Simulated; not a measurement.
# Au(100) / 5 layers LiH / Pt(100) under bias, part 2 of 2

How much leaks through the barrier in Au(100) / 5 layers LiH / Pt(100)?

unnamed code; plane-wave DFT, PBE+D3(BJ), PAW files; relaxation of a short slab with its lowest layers held; PAW set soft_1 (the session's first sound run).

So far. Step 2 (Relaxation of a short slab): One spacing between layers goes from 2.90 Å at the start to 1.79 Å. The largest force component on a free atom ends at 0.0083 eV/Å, under the tolerance of 0.03, after 14 steps.

## Step 3: Current against voltage

Bulk layers are now laid under and over the relaxed middle, so that the leads repeat exactly. The density is solved on a 7×7 mesh with one point along the slab's normal, since vacuum closes the cell; the transmission takes a finer 20×20 mesh, because tunnelling weighs small parts of the zone. The current is taken at 300 K, and the energy step of 0.036 eV resolves that Fermi function; the density is filled with the wider smearing of 0.1 eV, which the coarser mesh needs. The outer part of each lead acts as a reservoir. Both signs of the bias are run because the two electrodes differ.

This step: plane-wave DFT, PBE, PAW files; density and current solved under bias between two reservoirs (Landauer), middle relaxed in a short slab, bulk layers laid on; PAW set soft_1.

System of this step: Au(100) / 5 layers LiH / Pt(100). The cell holds 36 atoms: 13 Au, 5 H, 5 Li and 13 Pt. Its edges and angles: a = 2.884 Å, b = 2.884 Å, c = 71.613 Å, α = 90.0°, β = 90.0°, γ = 90.0°. It derives from LiH and Au and Pt. Regions: left lead, 13 atoms (13 Au); barrier, 10 atoms (5 H and 5 Li); right lead, 13 atoms (13 Pt). Vacuum lies along c.

input.yaml reads:

```yaml
crystal:
  lattice:
    - [2.8837582304, 0.0, 0.0]
    - [0.0, 2.8837582304, 0.0]
    - [0.0, 0.0, 71.6127400099]
  atoms:
    - { symbol: Au, position: [0.0, 0.0, 0.0977479705] }
    - { symbol: Au, position: [0.5, 0.5, 0.1262223034] }
    - { symbol: Au, position: [0.0, 0.0, 0.1546966364] }
    - { symbol: Au, position: [0.5, 0.5, 0.1831709693] }
    - { symbol: Au, position: [0.0, 0.0, 0.2116453022] }
    - { symbol: Au, position: [0.5, 0.5, 0.2401196351] }
    - { symbol: Au, position: [0.0, 0.0, 0.268593968] }
    - { symbol: Au, position: [0.5, 0.5, 0.2970683009] }
    - { symbol: Au, position: [0.0, 0.0, 0.3255426338] }
    - { symbol: Au, position: [0.5, 0.5, 0.3540169668] }
    - { symbol: Au, position: [0.0, 0.0, 0.3824912997] }
    - { symbol: Au, position: [0.5, 0.5, 0.4115495891] }
    - { symbol: Au, position: [0.0, 0.0, 0.4405938003] }
    - { symbol: H, position: [0.0, 0.0, 0.4666144552] }
    - { symbol: Li, position: [0.5, 0.5, 0.46552655] }
    - { symbol: H, position: [0.5, 0.5, 0.4930206033] }
    - { symbol: Li, position: [0.0, 0.0, 0.4933630114] }
    - { symbol: H, position: [0.0, 0.0, 0.5200542866] }
    - { symbol: Li, position: [0.5, 0.5, 0.5198877352] }
    - { symbol: H, position: [0.5, 0.5, 0.5470930839] }
    - { symbol: Li, position: [0.0, 0.0, 0.5463555164] }
    - { symbol: H, position: [0.0, 0.0, 0.5732529783] }
    - { symbol: Li, position: [0.5, 0.5, 0.5744369045] }
    - { symbol: Pt, position: [0.0, 0.0, 0.5963863857] }
    - { symbol: Pt, position: [0.5, 0.5, 0.6237162212] }
    - { symbol: Pt, position: [0.0, 0.0, 0.6490376583] }
    - { symbol: Pt, position: [0.5, 0.5, 0.6743590954] }
    - { symbol: Pt, position: [0.0, 0.0, 0.6996805326] }
    - { symbol: Pt, position: [0.5, 0.5, 0.7250019697] }
    - { symbol: Pt, position: [0.0, 0.0, 0.7503234068] }
    - { symbol: Pt, position: [0.5, 0.5, 0.7756448439] }
    - { symbol: Pt, position: [0.0, 0.0, 0.800966281] }
    - { symbol: Pt, position: [0.5, 0.5, 0.8262877181] }
    - { symbol: Pt, position: [0.0, 0.0, 0.8516091552] }
    - { symbol: Pt, position: [0.5, 0.5, 0.8769305924] }
    - { symbol: Pt, position: [0.0, 0.0, 0.9022520295] }
kpoints:
  mp_grid: { grid: [7, 7, 1] }
hamiltonian:
  xc: pbe
  pseudopotentials: { kind: paw, paw: { folder: soft_1 } }
scf:
  occupations: { method: fermi_dirac, width: 0.1 }
  max_iter: 80
output:
  current_voltage:
    leads: [[4, 6], [30, 32]]
    bias: [0.5, -0.5, 1.0, -1.0]
    kmesh: [20, 20]
    de: 0.036
    electrode_ends: [12, 23]
  write_potential: true
  write_density: true
  volumetric_format: npy
  elf: true
```

On the command line:

```bash
dft run input.yaml --threads 4 --pin off --max-ram 15360MiB --backend cpu --events-out ev --progress --plain --runs-dir out
```

Numbers of over 12 decimals in the logs are rounded to 6 here.

What it wrote:

```text
[...]
Crystal: 36 atoms, lattice volume = 595.536 Å³
Basis set: ecut = 420 eV, 11587 PW (Γ)
Bands: 301, of which v1, the nominal top of the filled ones, is band 251 counted from 1 (250 counted from 0)
Symmetry: 8 space group operations
[...]
k-points: 10 of 49
[...]
SCF iter   1: F=—  HF=-334912.154109 eV  |F-HF|=—  |Δ(HF+E_count)|=         —  Δρ=9.02e-2  dr2=2.42e3  ethr=3.10e-3  ⟨swp⟩=6.5  Hψ=11757  notcnv=0  defer=125
[...]
SCF iter  14: F=-334892.162798 eV  HF=-334892.162798 eV  |F-HF|=5.23e-8  |Δ(HF+E_count)|=   2.05e-8  Δρ=1.83e-6  dr2=5.66e-8  ethr=2.00e-11  ⟨swp⟩=14.5  Hψ=13978  notcnv=0
SCF 1 converged in 14 iterations: F = -334892.162798 eV  dr2 = 5.66e-8
[...]
bias +0 V, iteration  1: dr2 2.58e-1 eV, mean Fermi level 14.8553 eV
bias +0 V, iteration  2: dr2 2.17e-2 eV, mean Fermi level 14.8514 eV
bias +0 V, iteration  3: dr2 1.35e-3 eV, mean Fermi level 14.8555 eV
bias +0 V, iteration  4: dr2 8.26e-5 eV, mean Fermi level 14.8562 eV
bias +0 V, iteration  5: dr2 2.17e-5 eV, mean Fermi level 14.8564 eV
bias +0 V, iteration  6: dr2 4.00e-6 eV, mean Fermi level 14.8564 eV
bias +0 V, iteration  7: dr2 3.08e-7 eV, mean Fermi level 14.8565 eV
bias +0 V, iteration  8: dr2 4.33e-8 eV, mean Fermi level 14.8565 eV
bias +0.5 V, iteration  1: dr2 1.71e2 eV, mean Fermi level 15.0343 eV
bias +0.5 V, iteration  2: dr2 1.42e1 eV, mean Fermi level 14.9028 eV
bias +0.5 V, iteration  3: dr2 1.41e-1 eV, mean Fermi level 14.8555 eV
bias +0.5 V, iteration  4: dr2 5.59e-4 eV, mean Fermi level 14.8487 eV
bias +0.5 V, iteration  5: dr2 1.75e-5 eV, mean Fermi level 14.8482 eV
bias +0.5 V, iteration  6: dr2 5.73e-6 eV, mean Fermi level 14.8480 eV
bias +0.5 V, iteration  7: dr2 1.15e-6 eV, mean Fermi level 14.8480 eV
bias +0.5 V, iteration  8: dr2 2.58e-7 eV, mean Fermi level 14.8480 eV
bias +0.5 V, iteration  9: dr2 3.45e-8 eV, mean Fermi level 14.8480 eV
bias -0.5 V, iteration  1: dr2 4.50e-3 eV, mean Fermi level 14.8645 eV
bias -0.5 V, iteration  2: dr2 3.81e-3 eV, mean Fermi level 14.8653 eV
bias -0.5 V, iteration  3: dr2 9.60e-4 eV, mean Fermi level 14.8648 eV
bias -0.5 V, iteration  4: dr2 7.69e-5 eV, mean Fermi level 14.8644 eV
bias -0.5 V, iteration  5: dr2 9.41e-7 eV, mean Fermi level 14.8642 eV
bias -0.5 V, iteration  6: dr2 2.86e-6 eV, mean Fermi level 14.8643 eV
bias -0.5 V, iteration  7: dr2 8.15e-7 eV, mean Fermi level 14.8643 eV
bias -0.5 V, iteration  8: dr2 1.86e-8 eV, mean Fermi level 14.8642 eV
bias +1 V, iteration  1: dr2 1.43e-2 eV, mean Fermi level 14.8414 eV
bias +1 V, iteration  2: dr2 5.36e-3 eV, mean Fermi level 14.8373 eV
bias +1 V, iteration  3: dr2 1.14e-3 eV, mean Fermi level 14.8385 eV
bias +1 V, iteration  4: dr2 1.07e-4 eV, mean Fermi level 14.8389 eV
bias +1 V, iteration  5: dr2 2.27e-5 eV, mean Fermi level 14.8391 eV
bias +1 V, iteration  6: dr2 4.06e-6 eV, mean Fermi level 14.8391 eV
bias +1 V, iteration  7: dr2 2.97e-6 eV, mean Fermi level 14.8391 eV
bias +1 V, iteration  8: dr2 3.38e-7 eV, mean Fermi level 14.8391 eV
bias +1 V, iteration  9: dr2 2.48e-8 eV, mean Fermi level 14.8392 eV
bias -1 V, iteration  1: dr2 2.99e-2 eV, mean Fermi level 14.8726 eV
bias -1 V, iteration  2: dr2 9.96e-3 eV, mean Fermi level 14.8704 eV
bias -1 V, iteration  3: dr2 8.61e-4 eV, mean Fermi level 14.8692 eV
bias -1 V, iteration  4: dr2 9.83e-5 eV, mean Fermi level 14.8686 eV
bias -1 V, iteration  5: dr2 1.43e-5 eV, mean Fermi level 14.8686 eV
bias -1 V, iteration  6: dr2 2.88e-6 eV, mean Fermi level 14.8685 eV
bias -1 V, iteration  7: dr2 6.27e-7 eV, mean Fermi level 14.8685 eV
bias -1 V, iteration  8: dr2 5.67e-8 eV, mean Fermi level 14.8685 eV
transmission: 350 of 3498 steps passed
transmission: 702 of 3498 steps passed
[...]
transmission: 3630 of 3630 steps passed
[...]
SCF converged after 14 iterations
Free energy (F): -334892.162798 eV
[...]
Internal energy: -334891.469618 eV  (E = F + TS)
E sigma→0 (E₀):  -334891.816208 eV
Entropy (-TS):   -0.693179 eV (-19.255 meV/atom)
Fermi energy:    14.846961 eV
[...]
--- Band table (eV; the first three rows and the last of 10) ---
  k-point 0: bands = [... 247 lower, 13.8159, 13.8241, 13.9554, 13.9628, 14.1041, 14.1041, 14.2116, 14.4544, ... 46 higher]
  k-point 1: bands = [... 247 lower, 13.7412, 13.8124, 13.8947, 13.9193, 13.9949, 14.2086, 14.3043, 14.3109, ... 46 higher]
  k-point 2: bands = [... 247 lower, 14.0033, 14.0816, 14.1496, 14.2918, 14.5020, 14.6979, 14.7740, 14.7970, ... 46 higher]
  k-point 9: bands = [... 247 lower, 15.6721, 15.8488, 16.4921, 16.4922, 16.5234, 16.6327, 16.9616, 17.1434, ... 46 higher]
--- Current–voltage curve ---
  leads      : [4, 6] from 7.00 to 27.39 and [30, 32] from 44.67 to 64.61 Å, reservoirs outside 19.98 and 51.92
  electrodes : end at 31.55 and 42.71 Å
  density    : 328 bands, filled at a thermal energy of 1.000e-1 eV; current at 300 K
  bias (V)   current (A)   every other point   every other energy   edges, levels   drop (V)   electrons moved   misfit (meV)   iterations
        +0      0.0000e0            0.0000e0             0.0000e0        0.0000e0     +0.000            0.00e0           73.6   8
      +0.5     9.5587e-7           9.5900e-7            9.5646e-7      1.7967e-10     +0.493           3.70e-3           74.3   9
      -0.5    -8.6543e-7          -8.4736e-7           -8.6550e-7      9.7103e-10     -0.492          -3.51e-3           72.5   8
        +1     2.0775e-6           2.0801e-6            2.0785e-6      2.7527e-10     +0.985           7.59e-3           74.8   9
        -1    -1.7210e-6          -1.7008e-6           -1.7209e-6      3.3008e-10     -0.985          -6.29e-3           72.0   8
  At 0 V the conductance is 1.7901e-6 S, 2.1525e13 S/m².
```

Elapsed: 30 min, on 4 threads of Intel Xeon Platinum 8488C (Sapphire Rapids), shared host; peak memory 5 GiB; 84 min of CPU time.

Numbers from this step:

* free energy: -334892.1628 eV
* energy at zero smearing: -334891.8162 eV
* Fermi energy: 14.85 eV
* conductance at 0 V: 2.15e13 S/m²
* conductance at 0 V per cell: 0.02310 G₀
* current at 0.5 V: 9.56e-7 A
* voltage drop at 0.5 V: 0.4930 V
* current at -0.5 V: -8.65e-7 A
* voltage drop at -0.5 V: -0.4917 V
* current at 1 V: 2.08e-6 A
* voltage drop at 1 V: 0.9852 V
* current at -1 V: -1.72e-6 A
* voltage drop at -1 V: -0.9853 V
* cell area: 8.316 Å²
* I/V at the lowest positive bias, per cell: 0.02467 G₀

Cell area 8.316 Å². Table of current through one cell, I by bias:

| bias (V) | current through one cell, I (μA) |
| --- | --- |
| -1.000 | -1.72 |
| -0.500 | -0.865 |
| 0.000 | 0 |
| 0.500 | 0.956 |
| 1.000 | 2.08 |

Curves for up to five of the biases; the window between the two Fermi levels is ±V/2. Table of transmission per spin, zone mean by energy, zero at the mean Fermi level; read off at these points:

| energy (eV) | 0 V | 0.5 V | -0.5 V | 1 V | -1 V |
| --- | --- | --- | --- | --- | --- |
| -0.792 | - | - | - | 0.0145 | 0.0122 |
| -0.720 | - | - | - | 0.0153 | 0.0142 |
| -0.648 | - | - | - | 0.0159 | 0.0149 |
| -0.540 | - | 0.0164 | 0.0173 | 0.0170 | 0.0172 |
| -0.468 | - | 0.0173 | 0.0177 | 0.0166 | 0.0177 |
| -0.396 | - | 0.0182 | 0.0180 | 0.0187 | 0.0188 |
| -0.324 | - | 0.0189 | 0.0186 | 0.0197 | 0.0187 |
| -0.252 | 0.0192 | 0.0200 | 0.0191 | 0.0206 | 0.0193 |
| -0.144 | 0.0208 | 0.0217 | 0.0202 | 0.0225 | 0.0197 |
| -0.072 | 0.0217 | 0.0228 | 0.0207 | 0.0244 | 0.0204 |
| 0.000 | 0.0231 | 0.0240 | 0.0219 | 0.0258 | 0.0211 |
| 0.072 | 0.0246 | 0.0259 | 0.0232 | 0.0275 | 0.0220 |
| 0.144 | 0.0261 | 0.0276 | 0.0246 | 0.0293 | 0.0233 |
| 0.252 | 0.0283 | 0.0308 | 0.0270 | 0.0322 | 0.0247 |
| 0.324 | - | 0.0329 | 0.0289 | 0.0344 | 0.0264 |
| 0.396 | - | 0.0353 | 0.0309 | 0.0365 | 0.0281 |
| 0.468 | - | 0.0378 | 0.0332 | 0.0394 | 0.0300 |
| 0.540 | - | 0.0407 | 0.0361 | 0.0422 | 0.0330 |
| 0.648 | - | - | - | 0.0467 | 0.0368 |
| 0.720 | - | - | - | 0.0501 | 0.0406 |
| 0.792 | - | - | - | 0.0536 | 0.0471 |

The open channels of the leads at 0 V, zone mean by energy, zero at the Fermi level:

| energy (eV) | channels left | channels right |
| --- | --- | --- |
| -0.288 | 0.902 | 2.56 |
| -0.252 | 0.902 | 2.55 |
| -0.216 | 0.912 | 2.48 |
| -0.180 | 0.922 | 2.5 |
| -0.144 | 0.922 | 2.41 |
| -0.108 | 0.932 | 2.37 |
| -0.072 | 0.932 | 2.29 |
| -0.036 | 0.943 | 2.19 |
| 0.000 | 0.953 | 2.08 |
| 0.036 | 0.953 | 1.84 |
| 0.072 | 0.922 | 1.77 |
| 0.108 | 0.943 | 1.81 |
| 0.144 | 0.953 | 1.77 |
| 0.180 | 0.963 | 1.69 |
| 0.216 | 0.963 | 1.63 |
| 0.252 | 0.963 | 1.66 |
| 0.288 | 0.973 | 1.49 |

The Hartree potential energy less that at 0 V, planar mean by z:

| z (Å) | 0.5 V (eV) | -0.5 V (eV) | 1 V (eV) | -1 V (eV) |
| --- | --- | --- | --- | --- |
| 0.0 | -0.00994 | 0.00742 | -0.0212 | 0.0110 |
| 2.5 | 0.102 | -0.107 | 0.204 | -0.218 |
| 5.0 | 0.211 | -0.214 | 0.422 | -0.432 |
| 7.5 | 0.239 | -0.239 | 0.478 | -0.481 |
| 10.0 | 0.240 | -0.241 | 0.479 | -0.484 |
| 12.5 | 0.239 | -0.241 | 0.476 | -0.486 |
| 15.0 | 0.238 | -0.239 | 0.475 | -0.481 |
| 17.5 | 0.236 | -0.235 | 0.471 | -0.475 |
| 20.0 | 0.235 | -0.234 | 0.470 | -0.474 |
| 22.5 | 0.237 | -0.237 | 0.472 | -0.479 |
| 25.0 | 0.237 | -0.238 | 0.473 | -0.481 |
| 27.5 | 0.238 | -0.239 | 0.474 | -0.481 |
| 30.0 | 0.233 | -0.235 | 0.466 | -0.470 |
| 32.5 | 0.225 | -0.225 | 0.450 | -0.442 |
| 35.0 | 0.129 | -0.123 | 0.264 | -0.210 |
| 37.5 | -0.0128 | 0.0220 | -0.0172 | 0.0841 |
| 40.0 | -0.175 | 0.180 | -0.343 | 0.376 |
| 42.5 | -0.258 | 0.258 | -0.517 | 0.512 |
| 45.0 | -0.258 | 0.257 | -0.517 | 0.510 |
| 47.5 | -0.257 | 0.256 | -0.514 | 0.509 |
| 50.0 | -0.258 | 0.257 | -0.515 | 0.510 |
| 52.5 | -0.256 | 0.256 | -0.513 | 0.508 |
| 55.0 | -0.257 | 0.256 | -0.514 | 0.509 |
| 57.5 | -0.258 | 0.257 | -0.516 | 0.511 |
| 60.0 | -0.258 | 0.257 | -0.517 | 0.511 |
| 62.5 | -0.258 | 0.258 | -0.517 | 0.512 |
| 65.0 | -0.259 | 0.258 | -0.518 | 0.512 |
| 67.5 | -0.194 | 0.195 | -0.390 | 0.386 |
| 70.0 | -0.0824 | 0.0813 | -0.166 | 0.159 |

ELF in the ca plane at fractional y = 0.000, with atoms of Au and H and Li and Pt within 0.2 Å of it. It is the smooth field of the valence electrons, not physical close to the nuclei.

Ten even steps from '0' (0.31 × 1e-1) to '9' (9.99 × 1e-1), each cell a mean:
```
94068218999813850499943555411112355553111235
72000016999600000268633444321112235532211223
31000002565200000123322322222222223322211222
00000000111000000001122222222222222222222222
10000001232100000012222222222222222222222222
51000014888400000146533333222112234422211223
93024018999711420389833555421112345543111234
94189318999814970499943555411112455554211245
```
Columns run along c (16.0 Å, from fractional 0.47 to 0.70 of the cell), rows up along a (2.9 Å). Atoms in or near the plane, at fractional coordinates: Li at (0.49, 0.00), H at (0.52, 0.00), Li at (0.55, 0.00), H at (0.57, 0.00), Pt at (0.60, 0.00), Pt at (0.65, 0.00).

Electrostatic potential energy in the ca plane at fractional y = 0.000, with atoms of Au and H and Li and Pt within 0.2 Å of it. With pseudopotentials it is smooth inside the atoms' cores, unlike the true potential.

Ten even steps from '0' (-34 eV) to '9' (18 eV), each cell a mean:
```
89999840002799999610005865898424798569963368
99999973125899999852137999999767899999987789
99999997678999999987689999999999999999999999
99999999999999999999999999999999999999999999
99999998889999999998899999999999999999999999
99999985447999999964458999999888999999998889
89999951003899999730016887998645899789975479
89999830001799999610004852797313798348852158
```
Columns run along c (16.0 Å, from fractional 0.34 to 0.56 of the cell; values clipped at the 3rd and 97th percentile), rows up along a (2.9 Å). Atoms in or near the plane, at fractional coordinates: Au at (0.38, 0.00), Au at (0.44, 0.00), H at (0.47, 0.00), Li at (0.49, 0.00), H at (0.52, 0.00), Li at (0.55, 0.00).

Valence density in the ca plane at fractional y = 0.000, with atoms of Au and H and Li and Pt within 0.2 Å of it. It is the smooth field of the valence electrons, not physical close to the nuclei.

Ten steps, logarithmic in the rise over the least value, from '0' (0 e/Å³) to '9' (14 e/Å³), each cell a mean:
```
21001258997310001479985334210576112432127730
21111246775211111357763222100121001221002200
11111123442111111134432110000000000000000000
11221112221111211112221000000000000000000000
11111112322111111122321100000000000000000000
11111135654211111245652111100000001110000000
21111257886311011368874233210354012331015520
31001268997310001479985345311687113542148840
```
Columns run along c (16.0 Å, from fractional 0.34 to 0.56 of the cell), rows up along a (2.9 Å). Atoms in or near the plane, at fractional coordinates: Au at (0.38, 0.00), Au at (0.44, 0.00), H at (0.47, 0.00), Li at (0.49, 0.00), H at (0.52, 0.00), Li at (0.55, 0.00).

The biased cycles converged, and the potential of a lead differs from one period to the next by at most 75 meV, more than the few hundredths of an eV wanted.

By hand: at 1 V the transmission averages 0.0267 per spin between −V/2 and V/2, so I ≈ G0 T V = 7.748×10⁻⁵ S × 0.0267 × 1 V = 2.1e-6 A, against 2.1e-6 A from the program's sum.

## Step 4: Differences of the sweep

This step: plane-wave DFT, PBE, PAW files; density and current solved under bias between two reservoirs (Landauer), differences of the sweep; PAW set soft_1.

The dI/dV by differences by bias:

| bias (V) | dI/dV by differences (G0 a cell) |
| --- | --- |
| -0.750 | 0.0221 |
| -0.250 | 0.0223 |
| 0.250 | 0.0247 |
| 0.750 | 0.0290 |

Rectification, by row:

| \|V\| (V) | I(+V) / \|I(-V)\| |
| --- | --- |
| 0.5 | 1.105 |
| 1 | 1.207 |

## Step 5: Outcome

```
conductance at 0 V        : 2.2e13 S/m²
current density at -1 V   : -2.07e13 A/m²
current density at -0.5 V : -1.04e13 A/m²
current density at 0.5 V  : 1.15e13 A/m²
current density at 1 V    : 2.50e13 A/m²
voltage drop at 1 V       : 0.985 V
```

The junction passes 2.5e13 A/m² at 1 V and has a conductance of 2.2e13 S/m² at 0 V. With 0.023 G0 per surface cell the junction is in the tunnelling regime. 98.5 % of the bias falls between the cuts in the two leads at 1 V, the rest at the reservoirs. From 0.5 to 1 V in size, I/V changes by a factor of 1.1 on the positive branch (near linear) and 0.99 on the negative one (near linear). At ±1 V the current is 1.2 times larger when the lower lead has the higher Fermi level, and the half mesh gives the same sense (1.2). The leads' potential fails to repeat by up to 75 meV, more than the few hundredths of an eV wanted. On every other k-point the current differs by up to 2.1 % (at -0.5 V), a sign, though no proof, that the mesh serves. A semilocal functional makes the barrier's gap too small, which is expected to leave the current too high. Spin-orbit coupling is left out, which matters for Au and Pt. The LiH is strained by -0.12 % in plane. Pt(100) is stretched by 4.0 % in plane to fit Au(100), at its own atomic volume.

[Logs are printed without paths, hosts, clocks, repeated set-up lines and the standing remarks that a program may print on its own settings, such as how far it seeks lower states.]

[Hosts, paths, dates, database ids (printed as entryN), source tags and the programs' standing remarks are cut or masked in the printed files.]
